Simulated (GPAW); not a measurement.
# Work function of arsenene monolayer at several levels

Aim: the work function of both faces of arsenene monolayer, and its spread over functionals and bases. Where a layer proves gapped, the work function hangs on where the smearing puts the Fermi level, and the band edges take its place.

Calculated with GPAW 26.7.0; GPAW, PAW setups; layer in a repeated cell with vacuum, relaxation of atoms and in-plane cell, in the first sound run; inputs show where later runs differ.

### Step 1. The starting structure

The cell holds 2 atoms: 2 As. Cell: a = 3.610 Å, b = 3.610 Å, c = 19.400 Å, α = 90.0°, β = 90.0°, γ = 120.0°. Vacuum lies along c.

### Step 2. Relaxation

The atoms are relaxed first, since the surface dipole, and with it the work function, follows the positions of the outer layers.

The input, run.py:

```python
import json
import numpy as np
from ase import Atoms
from ase.filters import FrechetCellFilter
from ase.optimize import BFGS
from gpaw import GPAW, PW

slab = Atoms(
    ['As', 'As'],
    positions=[
        [1.80500, 1.04212, 9.00000],
        [-0.00000, 2.08423, 10.40000]],
    cell=[[3.61, 0.0, 0.0], [-1.805, 3.12635, 0.0], [0.0, 0.0, 19.4]],
    pbc=[True, True, True])

slab.calc = GPAW(mode=PW(600), xc='PBE', kpts={'size': (9, 9, 1), 'gamma': True},
                 occupations={'name': 'fermi-dirac', 'width': 0.05}, nbands='160%',
                 convergence={'density': 1e-05}, maxiter=200,
                 symmetry={'tolerance': 1e-3}, txt='slab.txt')
result = {}
# The in-plane cell is free; stress needs a cell that repeats along all three vectors
path = []
opt = BFGS(FrechetCellFilter(slab, mask=[1, 1, 0, 0, 0, 1]), maxstep=0.2)
opt.attach(lambda: path.append((slab.get_potential_energy(), slab.positions.tolist(), slab.get_forces().tolist())))
result['relaxed'] = bool(opt.run(fmax=0.02, steps=45))
result['path'] = path
result['cell'] = slab.cell.tolist()
print('in-plane lattice', slab.cell.cellpar().round(4)[[0, 1, 5]])
energy = slab.get_potential_energy()
fermi = slab.calc.get_fermi_level()
v = slab.calc.get_electrostatic_potential().mean((0, 1)) - fermi
n = slab.calc.get_pseudo_density().mean((0, 1))
L = slab.cell[2, 2]
z = np.arange(len(v)) * L / len(v)
low, high = slab.positions[:, 2].min(), slab.positions[:, 2].max()
below, above = np.interp([low - 6.8, high + 6.8], z, v)
slopes = [np.interp(x, z, np.gradient(v, z)) for x in (low - 6.8, high + 6.8)]
eps = np.array([[slab.calc.get_eigenvalues(k, s) for k in range(len(slab.calc.get_ibz_k_points()))]
                for s in range(slab.calc.get_number_of_spins())]) - fermi
top, bottom = eps[eps < 0].max(), eps[eps > 0].min()
dipole = slab.get_dipole_moment()[2]
print(f'energy {energy:.4f} eV, Fermi level {fermi:.4f} eV, dipole {dipole:.5f} e A')
print(f'potential 6.8 A off the faces, from the Fermi level: lower {below:.4f} eV, upper {above:.4f} eV')
print(f'slope of the potential there: lower {slopes[0]:.5f}, upper {slopes[1]:.5f} eV/A')
print(f'nearest levels on the mesh: {top:.4f} and {bottom:.4f} eV')
print('magnetic moment', round(slab.get_magnetic_moment(), 3))
result.update(energy=energy, fermi=fermi, dipole=dipole, below=below, above=above, slopes=slopes, edges=[top, bottom],
              z=z.tolist(), v=v.tolist(), n=n.tolist(), positions=slab.positions.tolist(),
              forces=slab.get_forces(apply_constraint=False).tolist(), moments=slab.get_magnetic_moments().tolist())
json.dump(result, open('result.json', 'w'))
```

Command:

```bash
$ OMP_NUM_THREADS=1 OPENBLAS_NUM_THREADS=1 python run.py
```

The log of the run:

```text
Step          Energy          fmax
BFGS:    0       -9.316497        0.062855
BFGS:    1       -9.316603        0.037482
BFGS:    2       -9.316663        0.001661
in-plane lattice [  3.6081   3.6081 120.    ]
energy -9.3167 eV, Fermi level -2.3486 eV, dipole -0.00004 e A
potential 6.8 A off the faces, from the Fermi level: lower 4.5877 eV, upper 4.5877 eV
slope of the potential there: lower -0.00002, upper 0.00002 eV/A
nearest levels on the mesh: -0.7856 and 0.8407 eV
magnetic moment 0.0
```

It took 25 s on 1 thread of Arm Neoverse V2, shared host; peak memory 0.25 GiB.

Numbers from this step:

- dipole along the normal: -4.48e-5 e·Å
- levels nearest the Fermi level on the mesh: -0.7856, 0.8407 eV from the Fermi level

Table of electrostatic potential energy of an electron (without an applied field's), less the Fermi level, planar mean by z:

z (Å), electrostatic potential energy of an electron (without an applied field's), less the Fermi level, planar mean (eV) and a bar from the least value:
```
        0        4.6 ##############################
        1        4.6 ##############################
        2        4.6 ##############################
        3        4.6 ##############################
        4        4.6 ##############################
        5        4.6 ##############################
        6        4.6 ##############################
        7        4.4 ##############################
        8        2.0 ##########################
        9      -14.3 
       10       -9.5 ########
       11       -2.9 ##################
       12        4.1 #############################
       13        4.6 ##############################
       14        4.6 ##############################
       15        4.6 ##############################
       16        4.6 ##############################
       17        4.6 ##############################
       18        4.6 ##############################
       19        4.6 ##############################
```

The pseudo valence density, planar mean oscillates, so the rows of the table below give means over windows of 1 Å about each position, cut where the curve ends. Its maxima inside the range that stand out by 2 % of the span (Å: e/Å³): 8.5: 0.247, 9.7: 0.387, 10.9: 0.247. Its minima: 9.0: 0.158, 10.4: 0.158.

The pseudo valence density, planar mean by z; means over each step:

z (Å), pseudo valence density, planar mean (e/Å³) and a bar:
```
        4      0.000 
        5      0.000 
        6      0.001 
        7      0.010 #
        8      0.118 ############
        9      0.239 ########################
       10      0.303 ##############################
       11      0.185 ##################
       12      0.029 ###
       13      0.002 
       14      0.000 
       15      0.000
```

The relaxation lowered the energy of the cell by 1.7e-4 eV (energies extrapolated to zero smearing; the optimiser's log prints free energies). The largest force left on a free atom is 0.0010 eV/Å.

### Step 3. The slab's potential

The work function is the vacuum plateau of the electrostatic potential less the Fermi level; a dipole layer lets the two faces have plateaus of their own.

This step: GPAW, PAW setups; slab in vacuum (GPAW 26.7.0).

Edit run.py of step 2 so:

```diff
@@ -3,4 +3,2 @@
 from ase import Atoms
-from ase.filters import FrechetCellFilter
-from ase.optimize import BFGS
 from gpaw import GPAW, PW
@@ -10,20 +8,13 @@
     positions=[
-        [1.80500, 1.04212, 9.00000],
-        [-0.00000, 2.08423, 10.40000]],
-    cell=[[3.61, 0.0, 0.0], [-1.805, 3.12635, 0.0], [0.0, 0.0, 19.4]],
-    pbc=[True, True, True])
+        [1.80404, 1.04157, 9.00000],
+        [-0.00000, 2.08313, 10.39551]],
+    cell=[[3.60809, -0.0, 0.0], [-1.80404, 3.12469, 0.0], [0.0, 0.0, 19.3955]],
+    pbc=[True, True, False])
 
-slab.calc = GPAW(mode=PW(600), xc='PBE', kpts={'size': (9, 9, 1), 'gamma': True},
+slab.calc = GPAW(mode=PW(400), xc='PBE', kpts={'size': (9, 9, 1), 'gamma': True},
                  occupations={'name': 'fermi-dirac', 'width': 0.05}, nbands='160%',
                  convergence={'density': 1e-05}, maxiter=200,
+                 poissonsolver={'dipolelayer': 'xy'},
                  symmetry={'tolerance': 1e-3}, txt='slab.txt')
 result = {}
-# The in-plane cell is free; stress needs a cell that repeats along all three vectors
-path = []
-opt = BFGS(FrechetCellFilter(slab, mask=[1, 1, 0, 0, 0, 1]), maxstep=0.2)
-opt.attach(lambda: path.append((slab.get_potential_energy(), slab.positions.tolist(), slab.get_forces().tolist())))
-result['relaxed'] = bool(opt.run(fmax=0.02, steps=45))
-result['path'] = path
-result['cell'] = slab.cell.tolist()
-print('in-plane lattice', slab.cell.cellpar().round(4)[[0, 1, 5]])
 energy = slab.get_potential_energy()
```

The log of the run:

```text
energy -9.3153 eV, Fermi level -2.3478 eV, dipole 0.00002 e A
potential 6.8 A off the faces, from the Fermi level: lower 4.5879 eV, upper 4.5868 eV
slope of the potential there: lower -0.00002, upper 0.00002 eV/A
nearest levels on the mesh: -0.7857 and 0.8407 eV
magnetic moment 0.0
```

Elapsed: 5.7 s, on 1 thread; peak memory 0.17 GiB.

This step gave:

| Quantity | Value |
| --- | --- |
| dipole along the normal | 2.17e-5 e·Å |
| levels nearest the Fermi level on the mesh | -0.7857, 0.8407 eV from the Fermi level |
| upper work function | 4.587 eV |
| lower work function | 4.588 eV |
| upper ionisation energy | 5.372 eV |

Table of electrostatic potential energy of an electron (without an applied field's), less the Fermi level, planar mean by z:

```tsv
z (Å)	electrostatic potential energy of an electron (without an applied field's), less the Fermi level, planar mean (eV)
0.0	4.59
0.5	4.59
1.0	4.59
1.5	4.59
2.0	4.59
2.5	4.59
3.0	4.59
3.5	4.59
4.0	4.59
4.5	4.59
5.0	4.59
5.5	4.58
6.0	4.58
6.5	4.54
7.0	4.42
7.5	3.91
8.0	1.93
8.5	-4.97
9.0	-14.2
9.5	-8.00
10.0	-9.53
10.5	-13.4
11.0	-2.86
11.5	2.58
12.0	4.08
12.5	4.46
13.0	4.55
13.5	4.58
14.0	4.58
14.5	4.59
15.0	4.59
15.5	4.59
16.0	4.59
16.5	4.59
17.0	4.59
17.5	4.59
18.0	4.59
18.5	4.59
19.0	4.59
```

Pseudo valence density, planar mean against z:

```tsv
z (Å)	pseudo valence density, planar mean (e/Å³)
0.00	2.7e-6
0.43	2.7e-6
1.08	-2.7e-6
1.51	-2.7e-6
2.16	2.8e-6
2.59	2.9e-6
3.02	3.0e-6
3.66	-1.9e-6
4.09	0
4.74	2.0e-5
5.17	5.5e-5
5.60	1.6e-4
6.25	9.0e-4
6.68	0.00291
7.33	0.0174
7.76	0.0561
8.19	0.159
8.84	0.182
9.27	0.283
9.91	0.370
10.34	0.168
10.99	0.229
11.42	0.0968
11.85	0.0315
12.50	0.00528
12.93	0.00163
13.58	2.8e-4
14.01	8.8e-5
14.44	2.6e-5
15.09	8.4e-6
15.52	4.7e-6
16.16	-2.5e-6
16.59	-2.7e-6
17.02	-2.7e-6
17.67	2.8e-6
18.10	2.7e-6
18.75	-2.7e-6
19.18	-2.7e-6
```

The layer is gapped, so the Fermi level lies somewhere inside the gap, set by smearing and numerics, and these work functions are no property of the material; the band edges below the vacuum level are. The potential is flat to 2.2e-5 eV/Å where it is read, so the vacuum is wide enough.

### Step 4. Self-consistent run: xc = "vdW-DF2"

The same geometry under vdW-DF2, to see how far the functional moves the levels against the vacuum (the van der Waals functionals take revPBE setups).

Edit run.py of step 3 so:

```diff
@@ -13,3 +13,3 @@
 
-slab.calc = GPAW(mode=PW(400), xc='PBE', kpts={'size': (9, 9, 1), 'gamma': True},
+slab.calc = GPAW(mode=PW(400), xc='vdW-DF2', kpts={'size': (9, 9, 1), 'gamma': True},
                  occupations={'name': 'fermi-dirac', 'width': 0.05}, nbands='160%',
```

The log of the run:

```text
energy -137.6130 eV, Fermi level -2.9772 eV, dipole 0.00002 e A
potential 6.8 A off the faces, from the Fermi level: lower 5.2958 eV, upper 5.2947 eV
slope of the potential there: lower -0.00033, upper 0.00033 eV/A
nearest levels on the mesh: -0.4051 and 0.3764 eV
magnetic moment 0.0
```

The job ended after 12 s (1 thread; peak memory 0.32 GiB).

Numbers from this step:

```
dipole along the normal                    : 2.21e-5 e·Å
levels nearest the Fermi level on the mesh : -0.4051, 0.3764 eV from the Fermi level
upper work function                        : 5.295 eV
lower work function                        : 5.296 eV
upper ionisation energy                    : 5.700 eV
```

The electrostatic potential energy of an electron (without an applied field's), less the Fermi level, planar mean by z:

```tsv
z (Å)	electrostatic potential energy of an electron (without an applied field's), less the Fermi level, planar mean (eV)
0.0	5.30
0.5	5.30
1.0	5.30
1.5	5.30
2.0	5.30
2.5	5.30
3.0	5.30
3.5	5.30
4.0	5.29
4.5	5.29
5.0	5.29
5.5	5.29
6.0	5.27
6.5	5.23
7.0	5.07
7.5	4.49
8.0	2.40
8.5	-4.59
9.0	-13.9
9.5	-7.68
10.0	-9.20
10.5	-13.1
11.0	-2.47
11.5	3.08
12.0	4.68
12.5	5.12
13.0	5.24
13.5	5.27
14.0	5.29
14.5	5.29
15.0	5.29
15.5	5.29
16.0	5.29
16.5	5.29
17.0	5.29
17.5	5.29
18.0	5.29
18.5	5.29
19.0	5.30
```

The pseudo valence density, planar mean oscillates, so the rows of the table below give means over windows of 1 Å about each position, cut where the curve ends. Its maxima inside the range that stand out by 2 % of the span (Å: e/Å³): 8.6: 0.249, 9.7: 0.387, 10.8: 0.249. Its minima: 9.1: 0.167, 10.3: 0.167.

Pseudo valence density, planar mean against z; means over each step:

z (Å), pseudo valence density, planar mean (e/Å³) and a bar:
```
        4      0.000 
        5      0.000 
        6      0.001 
        7      0.011 #
        8      0.119 ############
        9      0.238 ########################
       10      0.302 ##############################
       11      0.183 ##################
       12      0.031 ###
       13      0.002 
       14      0.000 
       15      0.000
```

Force by atom:

```tsv
atom	x (eV/Å)	y (eV/Å)	z (eV/Å)	size
As1	0.000	0.000	-0.590	0.590
As2	0.000	0.000	0.590	0.590
```

The highest filled level lies 0.405 eV under the Fermi level, so the ionisation energy from the upper face is 5.295 + 0.405 = 5.700 eV, against 5.372 eV in the base run. The gap on the mesh falls from 1.63 to 0.782 eV, more than a change of this kind should bring; an empty state of the vacuum under the conduction band is the likely cause.

### Step 5. Self-consistent run: xc = "RPBE"

The same geometry under RPBE, to see how far the functional moves the levels against the vacuum.

Edit run.py of step 4 so:

```diff
@@ -13,3 +13,3 @@
 
-slab.calc = GPAW(mode=PW(400), xc='vdW-DF2', kpts={'size': (9, 9, 1), 'gamma': True},
+slab.calc = GPAW(mode=PW(400), xc='RPBE', kpts={'size': (9, 9, 1), 'gamma': True},
                  occupations={'name': 'fermi-dirac', 'width': 0.05}, nbands='160%',
```

The log of the run:

```text
energy -8.7528 eV, Fermi level -2.2313 eV, dipole 0.00002 e A
potential 6.8 A off the faces, from the Fermi level: lower 4.4736 eV, upper 4.4725 eV
slope of the potential there: lower -0.00002, upper 0.00002 eV/A
nearest levels on the mesh: -0.8159 and 0.8706 eV
magnetic moment 0.0
```

The job ended after 6.2 s (1 thread; peak memory 0.17 GiB).

Numbers from this step:

- levels nearest the Fermi level on the mesh: -0.8159, 0.8706 eV from the Fermi level
- upper work function: 4.473 eV
- lower work function: 4.474 eV
- upper ionisation energy: 5.288 eV

Electrostatic potential energy of an electron (without an applied field's), less the Fermi level, planar mean against z:

```tsv
z (Å)	electrostatic potential energy of an electron (without an applied field's), less the Fermi level, planar mean (eV)
0.0	4.47
0.5	4.47
1.0	4.47
1.5	4.47
2.0	4.47
2.5	4.47
3.0	4.47
3.5	4.47
4.0	4.47
4.5	4.47
5.0	4.47
5.5	4.47
6.0	4.46
6.5	4.42
7.0	4.29
7.5	3.79
8.0	1.81
8.5	-5.09
9.0	-14.3
9.5	-8.13
10.0	-9.65
10.5	-13.6
11.0	-2.98
11.5	2.47
12.0	3.96
12.5	4.34
13.0	4.44
13.5	4.46
14.0	4.47
14.5	4.47
15.0	4.47
15.5	4.47
16.0	4.47
16.5	4.47
17.0	4.47
17.5	4.47
18.0	4.47
18.5	4.47
19.0	4.47
```

The highest filled level lies 0.816 eV under the Fermi level, so the ionisation energy from the upper face is 4.473 + 0.816 = 5.288 eV, against 5.372 eV in the base run.

### Step 6. Self-consistent run: xc = "revPBE"

The same geometry under revPBE, to see how far the functional moves the levels against the vacuum.

Edit run.py of step 5 so:

```diff
@@ -13,3 +13,3 @@
 
-slab.calc = GPAW(mode=PW(400), xc='RPBE', kpts={'size': (9, 9, 1), 'gamma': True},
+slab.calc = GPAW(mode=PW(400), xc='revPBE', kpts={'size': (9, 9, 1), 'gamma': True},
                  occupations={'name': 'fermi-dirac', 'width': 0.05}, nbands='160%',
```

The log of the run:

```text
energy -8.8222 eV, Fermi level -2.2400 eV, dipole 0.00002 e A
potential 6.8 A off the faces, from the Fermi level: lower 4.4756 eV, upper 4.4745 eV
slope of the potential there: lower -0.00002, upper 0.00002 eV/A
nearest levels on the mesh: -0.8103 and 0.8658 eV
magnetic moment 0.0
```

The job ended after 5.9 s (1 thread; peak memory 0.17 GiB).

Numbers from this step:

```yaml
dipole_along_the_normal: 2.19e-5 e·Å
levels_nearest_the_fermi_level_on_the_mesh: -0.8103, 0.8658 eV from the Fermi level
upper_work_function: 4.475 eV
lower_work_function: 4.476 eV
upper_ionisation_energy: 5.285 eV
```

The highest filled level lies 0.810 eV under the Fermi level, so the ionisation energy from the upper face is 4.475 + 0.810 = 5.285 eV, against 5.372 eV in the base run.

### Step 7. OptPBE vdW: xc = "optPBE-vdW"

The same geometry under optPBE-vdW, to see how far the functional moves the levels against the vacuum (the van der Waals functionals take revPBE setups).

Edit run.py of step 6 so:

```diff
@@ -13,3 +13,3 @@
 
-slab.calc = GPAW(mode=PW(400), xc='revPBE', kpts={'size': (9, 9, 1), 'gamma': True},
+slab.calc = GPAW(mode=PW(400), xc='optPBE-vdW', kpts={'size': (9, 9, 1), 'gamma': True},
                  occupations={'name': 'fermi-dirac', 'width': 0.05}, nbands='160%',
```

The log of the run:

```text
energy -32.4678 eV, Fermi level -2.5034 eV, dipole 0.00002 e A
potential 6.8 A off the faces, from the Fermi level: lower 4.7833 eV, upper 4.7822 eV
slope of the potential there: lower -0.00002, upper 0.00002 eV/A
nearest levels on the mesh: -0.7983 and 0.8543 eV
magnetic moment 0.0
```

Run time: 11 s. Hardware: 1 thread; peak memory 0.32 GiB.

Numbers from this step:

* levels nearest the Fermi level on the mesh: -0.7983, 0.8543 eV from the Fermi level
* upper work function: 4.782 eV
* lower work function: 4.783 eV
* upper ionisation energy: 5.580 eV

The electrostatic potential energy of an electron (without an applied field's), less the Fermi level, planar mean by z:

```tsv
z (Å)	electrostatic potential energy of an electron (without an applied field's), less the Fermi level, planar mean (eV)
0.0	4.78
0.5	4.78
1.0	4.78
1.5	4.78
2.0	4.78
2.5	4.78
3.0	4.78
3.5	4.78
4.0	4.78
4.5	4.78
5.0	4.78
5.5	4.78
6.0	4.77
6.5	4.73
7.0	4.58
7.5	4.04
8.0	2.01
8.5	-4.95
9.0	-14.2
9.5	-8.00
10.0	-9.53
10.5	-13.4
11.0	-2.82
11.5	2.67
12.0	4.21
12.5	4.63
13.0	4.74
13.5	4.77
14.0	4.78
14.5	4.78
15.0	4.78
15.5	4.78
16.0	4.78
16.5	4.78
17.0	4.78
17.5	4.78
18.0	4.78
18.5	4.78
19.0	4.78
```

The highest filled level lies 0.798 eV under the Fermi level, so the ionisation energy from the upper face is 4.782 + 0.798 = 5.580 eV, against 5.372 eV in the base run.

[end of part 1 of 2]

[Logs are printed without paths, hosts, clocks, repeated set-up lines and the standing remarks that a program may print on its own settings, such as how far it seeks lower states.]

[Hosts, paths, dates, database ids (printed as entryN), source tags and the programs' standing remarks are cut or masked in the printed files.]
